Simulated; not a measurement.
# Band gap of PtSe2/PtSe2 (commensurate twisted bilayer) from density functionals to GW

Aim: the gap of PtSe2/PtSe2 (commensurate twisted bilayer) at several levels of theory on one structure, with the time that each takes.

Program: an electronic-structure code. Level of theory: density functionals, hybrids and G0W0, plane waves, PAW. Results are calculated unless marked as measured.

**1. Set-up**

The cell holds 42 atoms: 14 Pt and 28 Se. Its edges and angles: a = 9.895 Å, b = 9.895 Å, c = 39.700 Å, α = 90.0°, β = 90.0°, γ = 120.0°. It derives from Pt1Se2. Regions: layer 1 (PtSe2), 21 atoms (7 Pt and 14 Se); layer 2 (PtSe2), 21 atoms (7 Pt and 14 Se). Vacuum lies along c.

The structure was relaxed with PBE-D3(BJ) (ions only). At the settings of the band run the largest force is still 0.10 eV/Å. The runs that relaxed it are not among those shown. Spin-orbit coupling is left out unless a step names it. The Coulomb interaction is cut off across the vacuum.

The logs state that the PAW files were generated under PBE.

**2. PBE on the 3×3×1 mesh**

Levels along a band path and on the mesh show where this functional puts the band edges.

This step: DFT, PBE, plane waves, PAW; PAW set soft_1.

The input, input.yaml:

```yaml
crystal:
  lattice:
    - [9.8951099034, 0.0, 0.0]
    - [-4.9475549517, 8.5694165496, 0.0]
    - [0.0, 0.0, 39.7]
  atoms:
    - { symbol: Pt, position: [0.380656822, 0.4755950478, 0.429612813] }
    - { symbol: Pt, position: [0.5244049522, 0.9050617742, 0.429612813] }
    - { symbol: Pt, position: [0.6666666667, 0.3333333333, 0.4288249824] }
    - { symbol: Pt, position: [0.8083103978, 0.7627422374, 0.4288508694] }
    - { symbol: Pt, position: [0.9544318397, 0.1916896022, 0.4288508694] }
    - { symbol: Pt, position: [0.0949382258, 0.619343178, 0.429612813] }
    - { symbol: Pt, position: [0.2372577626, 0.0455681603, 0.4288508694] }
    - { symbol: Se, position: [0.5711762349, 0.7141598695, 0.4624183261] }
    - { symbol: Se, position: [0.7189287298, 0.1456607157, 0.4613523405] }
    - { symbol: Se, position: [0.8543392843, 0.5732680141, 0.4613523405] }
    - { symbol: Se, position: [0.0, 0.0, 0.4619622182] }
    - { symbol: Se, position: [0.1429836347, 0.4288237651, 0.4624183261] }
    - { symbol: Se, position: [0.2858401305, 0.8570163653, 0.4624183261] }
    - { symbol: Se, position: [0.4267319859, 0.2810712702, 0.4613523405] }
    - { symbol: Se, position: [0.6175530008, 0.5239658452, 0.3961585411] }
    - { symbol: Se, position: [0.7618999003, 0.9545603029, 0.3959478065] }
    - { symbol: Se, position: [0.9064128444, 0.3824469992, 0.3961585411] }
    - { symbol: Se, position: [0.0454396971, 0.8073395975, 0.3959478065] }
    - { symbol: Se, position: [0.1926604025, 0.2381000997, 0.3959478065] }
    - { symbol: Se, position: [0.3333333333, 0.6666666667, 0.3970795916] }
    - { symbol: Se, position: [0.4760341548, 0.0935871556, 0.3961585411] }
    - { symbol: Pt, position: [0.8089283812, 0.0473234887, 0.570387187] }
    - { symbol: Pt, position: [0.0960755708, 0.4749770644, 0.5711491306] }
    - { symbol: Pt, position: [0.3789014937, 0.9039244292, 0.5711491306] }
    - { symbol: Pt, position: [0.6666666667, 0.3333333333, 0.5711750176] }
    - { symbol: Pt, position: [0.9526765113, 0.7616048925, 0.570387187] }
    - { symbol: Pt, position: [0.2383951075, 0.1910716188, 0.570387187] }
    - { symbol: Pt, position: [0.5250229356, 0.6210985063, 0.5711491306] }
    - { symbol: Se, position: [0.571433433, 0.8593270692, 0.6040521935] }
    - { symbol: Se, position: [0.8572991785, 0.2842196675, 0.6038414589] }
    - { symbol: Se, position: [0.1406729308, 0.7121063638, 0.6040521935] }
    - { symbol: Se, position: [0.426920489, 0.1427008215, 0.6038414589] }
    - { symbol: Se, position: [0.7157803325, 0.573079511, 0.6038414589] }
    - { symbol: Se, position: [0.0, 0.0, 0.6029204084] }
    - { symbol: Se, position: [0.2878936362, 0.428566567, 0.6040521935] }
    - { symbol: Se, position: [0.6144046035, 0.0933986525, 0.5386476595] }
    - { symbol: Se, position: [0.9066013475, 0.521005951, 0.5386476595] }
    - { symbol: Se, position: [0.1903496987, 0.9525067971, 0.5375816739] }
    - { symbol: Se, position: [0.478994049, 0.3855953965, 0.5386476595] }
    - { symbol: Se, position: [0.7621570985, 0.8096503013, 0.5375816739] }
    - { symbol: Se, position: [0.0474932029, 0.2378429015, 0.5375816739] }
    - { symbol: Se, position: [0.3333333333, 0.6666666667, 0.5380377818] }
  periodic: [true, true, false]
kpoints:
  mp_grid: { grid: [3, 3, 1] }
  band_path:
    path:
      - [0, 0, 0]
      - [0.5, 0, 0]
      - [0.3333333333333, 0.3333333333333, 0]
      - [0, 0, 0]
    npoints: 10
hamiltonian:
  xc: pbe
  pseudopotentials: { kind: paw, paw: { folder: soft_1 } }
scf:
  occupations: { method: fermi_dirac, width: 0.02 }
  n_extra_bands: 18
output:
  eigenvalues: true
  forces: true
  stress: true
```

Started as:

```
$ dft run input.yaml --threads 32 --pin off --max-ram 82944MiB --backend cuda --events-out ev --progress --plain --runs-dir out --devices 1 --max-vram 78GiB
```

Numbers of over 12 decimals in the logs are rounded to 6 here.

What it wrote:

```text
scf.n_extra_bands = 18 over 350 filled bands (N_el = 700.0): the run solves 368 bands
GPUs: using 1 of 1 available (devices: 1).
Engine: dft, aarch64-unknown-linux-gnu
Pseudopotentials: kind: paw
Pseudopotential: Pt, paw, valence charge 18, recommended cutoff 420 eV (normal), soft_1/Pt.paw
Pseudopotential: Se, paw, valence charge 16, recommended cutoff 420 eV (normal), soft_1/Se.paw
Functional definition: PBE
  parameter kappa = 0.804
  parameter beta = 0.066725
  exchange = pbe_x(kappa = kappa, mu = beta*pi^2/3)
  correlation = pbe_c(beta = beta)
[...]
Crystal: 42 atoms, lattice volume = 3366.374 Å³
Basis set: ecut = 420 eV, 65941 PW (Γ), exchange–correlation on 144×144×540 points (8 copies of the dense FFT grid, shifted against one another)
Bands: 368, of which v1, the nominal top of the filled ones, is band 350 counted from 1 (349 counted from 0)
Symmetry: 6 space group operations
Space group: P321 (ITA 150), of the structure as read, at distance tolerance 1.5e-4 Å
k-points: 3 of 9 (time reversal used)
Non-local potential: Pt, projectors of the file, l = 0: 3, l = 1: 2, l = 2: 2, l = 3: 1
Non-local potential: Se, projectors of the file, l = 0: 2, l = 1: 2, l = 2: 3, l = 3: 1
PAW form: soft (Blöchl's): semilocal exchange-correlation on the pseudo side does not see the compensation charge
PAW one-centre angular grid: Pt, 590 points (default); XC on 64 Gauss nodes
PAW one-centre angular grid: Se, 590 points (default); XC on 64 Gauss nodes
Initial density: superposition of atomic densities (neutral atoms: chi_scale 0, normalization atom)
Initial wavefunctions: pseudopotential atomic-orbital guess
[...]
Functional: x = pbe(κ = 0.804, μ = 0.219515), c = pbe(β = 0.066725)
SCF iter   1: F=—  HF=-328507.636259 eV  |F-HF|=—  |Δ(HF+E_count)|=         —  Δρ=4.09e-2  dr2=6.21e1  ethr=3.10e-3  ⟨swp⟩=10.0  Hψ=5446  notcnv=0
preconditioner: auto → Resta (q_TF=auto, 2.100 Å⁻¹)  ε∞=3.8  [insulator: Δε(μ)=1.063 eV  Ē_g=6.711 eV  σ=0.020 eV  W_gap=1.00  n_scr=548 (ndim 8)  ℏωp=11.2 eV  f_vac=0.706  D(μ)=0.00/eV (n_scr^D=0)  ε∞_Penn≈3.8  vacuum switching on, ρ_ref=3.3e-3 e/Å³]
SCF iter   2: F=—  HF=-328499.984072 eV  |F-HF|=—  |Δ(HF+E_count)|=    7.65e0  Δρ=1.83e-2  dr2=1.96e1  ethr=3.10e-3  ⟨swp⟩=4.0  Hψ=2868  notcnv=0  defer=27
SCF iter   3: F=—  HF=-328496.738696 eV  |F-HF|=—  |Δ(HF+E_count)|=    3.25e0  Δρ=8.78e-3  dr2=1.17e0  ethr=2.79e-3  ⟨swp⟩=3.0  Hψ=2049  notcnv=0  defer=11
SCF iter   4: F=—  HF=-328496.554835 eV  |F-HF|=—  |Δ(HF+E_count)|=   1.84e-1  Δρ=1.81e-3  dr2=6.00e-1  ethr=1.68e-4  ⟨swp⟩=3.3  Hψ=2026  notcnv=0  defer=11
SCF iter   5: F=—  HF=-328496.509802 eV  |F-HF|=—  |Δ(HF+E_count)|=   4.50e-2  Δρ=8.28e-4  dr2=9.08e-2  ethr=8.58e-5  ⟨swp⟩=3.0  Hψ=1877  notcnv=0  defer=11
SCF iter   6: F=—  HF=-328496.508076 eV  |F-HF|=—  |Δ(HF+E_count)|=   1.73e-3  Δρ=3.04e-4  dr2=3.28e-3  ethr=1.30e-5  ⟨swp⟩=3.0  Hψ=1866  notcnv=0  defer=11
[...]
SCF iter  11: F=—  HF=-328496.506151 eV  |F-HF|=—  |Δ(HF+E_count)|=   2.81e-8  Δρ=4.29e-6  dr2=1.51e-6  ethr=3.17e-9  ⟨swp⟩=3.0  Hψ=1891  notcnv=0  defer=11
SCF iter  12: F=—  HF=-328496.506153 eV  |F-HF|=—  |Δ(HF+E_count)|=   2.54e-6  Δρ=1.71e-6  dr2=2.45e-7  ethr=2.16e-10  ⟨swp⟩=3.0  Hψ=1978  notcnv=0  defer=11
SCF iter  13: F=-328496.506154 eV  HF=-328496.506154 eV  |F-HF|=5.95e-8  |Δ(HF+E_count)|=   7.10e-7  Δρ=8.97e-7  dr2=6.24e-8  ethr=1.43e-11  ⟨swp⟩=16.0  Hψ=4977  notcnv=0
SCF 1 converged in 13 iterations: F = -328496.506154 eV  dr2 = 6.24e-8
[...]
NSCF: frozen V_eff on 31 k-points
SCF converged after 13 iterations
Free energy (F): -328496.506154 eV
Harris-Foulkes:  -328496.506154 eV  (|F-HF|=5.95e-8)
Internal energy: -328496.506154 eV  (E = F + TS)
E sigma→0 (E₀):  -328496.506154 eV
Entropy (-TS):   -0.000000 eV (-0.000 meV/atom)
Fermi energy:    -4.763854 eV
--- Per-component energies (eV) ---
  E_band       = -25886.585266
  E_kinetic    = 11429.410996
  E_local      = -3472714.632462  (includes V_loc(G=0)·N_el)
  E_nonlocal   = -7061.495804
  E_hartree    = 1729256.956380
[...]
k-point 2: bands = ["-104.2261", "-104.2261", "-104.2029", "-104.2029", "-104.2028", "-104.2028", "-104.2028", "-104.2028", "-104.1682", "-104.1682", "-104.1681", "-104.1681", "-104.1681", "-104.1681", "-58.3922", "-58.3922", "-58.3922", "-58.3922", "-58.3776", "-58.3776", "-58.3745", "-58.3745", "-58.3743", "-58.3743", "-58.3556", "-58.3556", "-58.3554", "-58.3554", "-58.3541", "-58.3541", "-58.3346", "-58.3346",  [...]
```

Elapsed: 13 s, on 1 × NVIDIA GB200 (shared by 2 runs) with 32 threads of Arm Neoverse V2, shared host; peak memory 2.3 GiB.

This step gave:

| Property | Result |
| --- | --- |
| filled bands | 350 |
| gap | 0.6091 eV |
| valence top at | k = (0.350, 0.000, 0.000) |
| conduction bottom at | k = (0.383, 0.233, 0.000) |
| least direct gap | 0.6973 eV |
| cell height | 39.70 Å |
| thickness between outer atoms | 8.262 Å |
| ionisation potential (top face) | 5.087 eV |
| electron affinity (top face) | 4.478 eV |

Over mesh and path the gap is 0.609 eV, in a supercell, where edges may be folded.

**3. PBE+SOC on the 3×3×1 mesh**

This run has two-component orbitals with spin-orbit coupling.

This step: DFT, PBE with spin-orbit coupling, plane waves, PAW; PAW set soft_1.

input.yaml: that of step 2 with these lines changed.

```diff
@@ -53,13 +53,18 @@
     path:
-      - [0, 0, 0]
-      - [0.5, 0, 0]
-      - [0.3333333333333, 0.3333333333333, 0]
-      - [0, 0, 0]
-    npoints: 10
+      - [0.0, 0.0, 0.0]
+      - [0.5, 0.0, 0.0]
+      - [0.3333333333, 0.3333333333, 0.0]
+      - [0.35, 0.0, 0.0]
+      - [0.3833333333, 0.2333333333, 0.0]
+      - [0.2333333333, 0.2333333333, 0.0]
+    npoints: 1
 hamiltonian:
   xc: pbe
-  pseudopotentials: { kind: paw, paw: { folder: soft_1 } }
+  pseudopotentials: { kind: paw_fr, paw: { folder: soft_1 } }
 scf:
   occupations: { method: fermi_dirac, width: 0.02 }
-  n_extra_bands: 18
+  n_extra_bands: 36
+magnetization:
+  noncollinear: true
+  spin_orbit: true
 output:
```

What it wrote:

```text
[...]
GPUs: using 1 of 1 available (devices: 1).
[...]
non-collinear run that drives no moment, with spin-orbit: no starting moment large enough to seed its density (crystal.atoms[].spin), no starting occupations that ask for one, no magnetisation constraint and no magnetic field, so the semilocal B_xc is pinned to zero
[...]
Crystal: 42 atoms, lattice volume = 3366.374 Å³
Basis set: ecut = 420 eV, 65941 PW (Γ), exchange–correlation on 144×144×540 points (8 copies of the dense FFT grid, shifted against one another)
Bands: 736, of which v1, the nominal top of the filled ones, is band 700 counted from 1 (699 counted from 0)
Symmetry: 6 space group operations + 6 with time reversal
[...]
k-points: 3 of 9 (time reversal used)
Projection manifold: j_resolved (fully-relativistic pseudo-atomic orbitals)
[...]
SCF iter   1: F=—  HF=-328999.111753 eV  |F-HF|=—  |Δ(HF+E_count)|=         —  Δρ=4.24e-2  dr2=7.03e1  dr2_m=0.00e0 (ungated)  ethr=3.10e-3  |M|=0.00e0 ∫|m|=0.00e0 μB  |m|>n=0.0e0 m-floor=0.0e0 τ_xc=0.0e0  β_m=0.30  ⟨swp⟩=9.7  Hψ=12834  notcnv=0
[...]
spin=Noncollinear: Resta preconditioning applied to the charge; magnetization (m_x, m_y, m_z) channels mix plain (no charge-response kernel on spin).
SCF iter   2: F=—  HF=-328986.900225 eV  |F-HF|=—  |Δ(HF+E_count)|=    1.22e1  Δρ=1.55e-2  dr2=3.42e0  dr2_m=0.00e0 (ungated)  ethr=3.10e-3  |M|=0.00e0 ∫|m|=0.00e0 μB  |m|>n=0.0e0 m-floor=0.0e0 τ_xc=0.0e0  β_m=0.32  ⟨swp⟩=3.3  Hψ=4460  notcnv=0  defer=54
[...]
SCF iter   6: F=—  HF=-328986.311714 eV  |F-HF|=—  |Δ(HF+E_count)|=   2.23e-3  Δρ=3.28e-4  dr2=1.08e-2  dr2_m=0.00e0 (ungated)  ethr=1.37e-6  |M|=0.00e0 ∫|m|=0.00e0 μB  |m|>n=0.0e0 m-floor=0.0e0 τ_xc=0.0e0  β_m=0.62  ⟨swp⟩=3.0  Hψ=4604  notcnv=0  defer=54
[...]
SCF 1 converged in 13 iterations: F = -328986.315518 eV  dr2 = 2.83e-8
[...]
SCF converged after 13 iterations
[...]
```

Run time: 23 s. Hardware: 1 × NVIDIA GB200 (shared by 2 runs) with 32 threads; peak memory 12 GiB; 71 s of CPU time.

Numbers from this step:

| Quantity | Value |
| --- | --- |
| gap | 0.5707 eV |
| valence top at | k = (0.350, 0.000, 0.000) |
| conduction bottom at | k = (0.383, 0.233, 0.000) |
| least direct gap | 0.6703 eV |
| cell height | 39.70 Å |
| thickness between outer atoms | 8.262 Å |
| ionisation potential (top face) | 5.028 eV |
| electron affinity (top face) | 4.457 eV |

Over mesh and listed points the gap is 0.571 eV, in a supercell, where edges may be folded. PBE+SOC against PBE: 0.571 − 0.609 = −0.038 eV, with the same mesh, set of files (read in its fully relativistic form for the spin-orbit run) and cutoff, and both edges at the same k points. The spin-orbit run sees mesh and listed points alone, so its gap is an upper bound: the coupling can move an edge off these points, the more so as this crystal has no centre of inversion, and the change over the zone, its sign included where it is small, is not known.

**4. HSE06 on the 3×3×1 mesh**

HSE06 mixes in a quarter of exact exchange at short range.

This step: DFT, HSE06, plane waves, PAW; PAW set soft_1.

input.yaml: that of step 3 with these lines changed.

```diff
@@ -61,13 +61,8 @@
 hamiltonian:
-  xc: pbe
-  pseudopotentials: { kind: paw_fr, paw: { folder: soft_1 } }
+  xc: hse06
+  pseudopotentials: { kind: paw, paw: { folder: soft_1 } }
 scf:
-  occupations: { method: fermi_dirac, width: 0.02 }
-  n_extra_bands: 36
-magnetization:
-  noncollinear: true
-  spin_orbit: true
+  occupations: { method: fixed }
+  n_extra_bands: 18
 output:
   eigenvalues: true
-  forces: true
-  stress: true
```

What it wrote:

```text
[...]
GPUs: using 1 of 1 available (devices: 1).
[...]
davidson cushion auto → on  (no smearing: the cushion is to keep the highest requested band from converging to the state above it; pin scf.eigensolver.cushion to override)
[...]
Crystal: 42 atoms, lattice volume = 3366.374 Å³
Basis set: ecut = 420 eV, 65941 PW (Γ)
Bands: 368, of which v1, the nominal top of the filled ones, is band 350 counted from 1 (349 counted from 0)
Symmetry: 6 space group operations
[...]
hybrid outer 1: dexx = +3.586e-1 eV, tail = 3.26e-3 eV
[...]
SCF 3 converged in 7 iterations: F = -328568.336977 eV  dr2 = 9.08e-8
[...]
hybrid outer 2: dexx = +1.270e-4 eV, tail = 1.92e-6 eV, Δε = 9.25e-3 eV (about 3.37e-4 eV left of the loop's levels)
[...]
SCF 4 converged in 4 iterations: F = -328568.336987 eV  dr2 = 3.26e-8
[...]
the weakly bound empty levels are not read free of the cell's end (exact_exchange)
```

It took 6.9 min on 1 × NVIDIA GB200 (shared by 2 runs) with 32 threads; peak memory 19 GiB.

Numbers from this step:

```
gap                             : 1.119 eV
valence top at                  : k = (0.350, 0.000, 0.000)
conduction bottom at            : k = (0.383, 0.233, 0.000)
least direct gap                : 1.210 eV
ionisation potential (top face) : 5.515 eV
electron affinity (top face)    : 4.396 eV
exact-exchange fraction         : 0.25
```

Over mesh and listed points the gap is 1.119 eV, in a supercell, where edges may be folded. On the 3×3×1 mesh alone the same run gives 1.148 eV, so that mesh misses an edge of HSE06: 1.148 − 1.119 = +0.029 eV. HSE06 against PBE: 1.119 − 0.609 = +0.510 eV, with the same mesh, files and cutoff, and both edges at the same k points.

(Part 1 of 2 ends here.)

[Paths, hosts, dates, memory and timing lines, banners, echoed tables and standing remarks are left out of the program output.]

[Logs are printed without paths, hosts, clocks, repeated set-up lines and the standing remarks that a program may print on its own settings, such as how far it seeks lower states.]

[Runs of the session that timed out or met a known fault of the program may be left out.]

[Cells called generated may have been cut or substituted from an entry of the Crystallography Open Database or the Materials Project.]

[Hosts, paths, dates, database ids (printed as entryN), source tags and the programs' standing remarks are cut or masked in the printed files.]
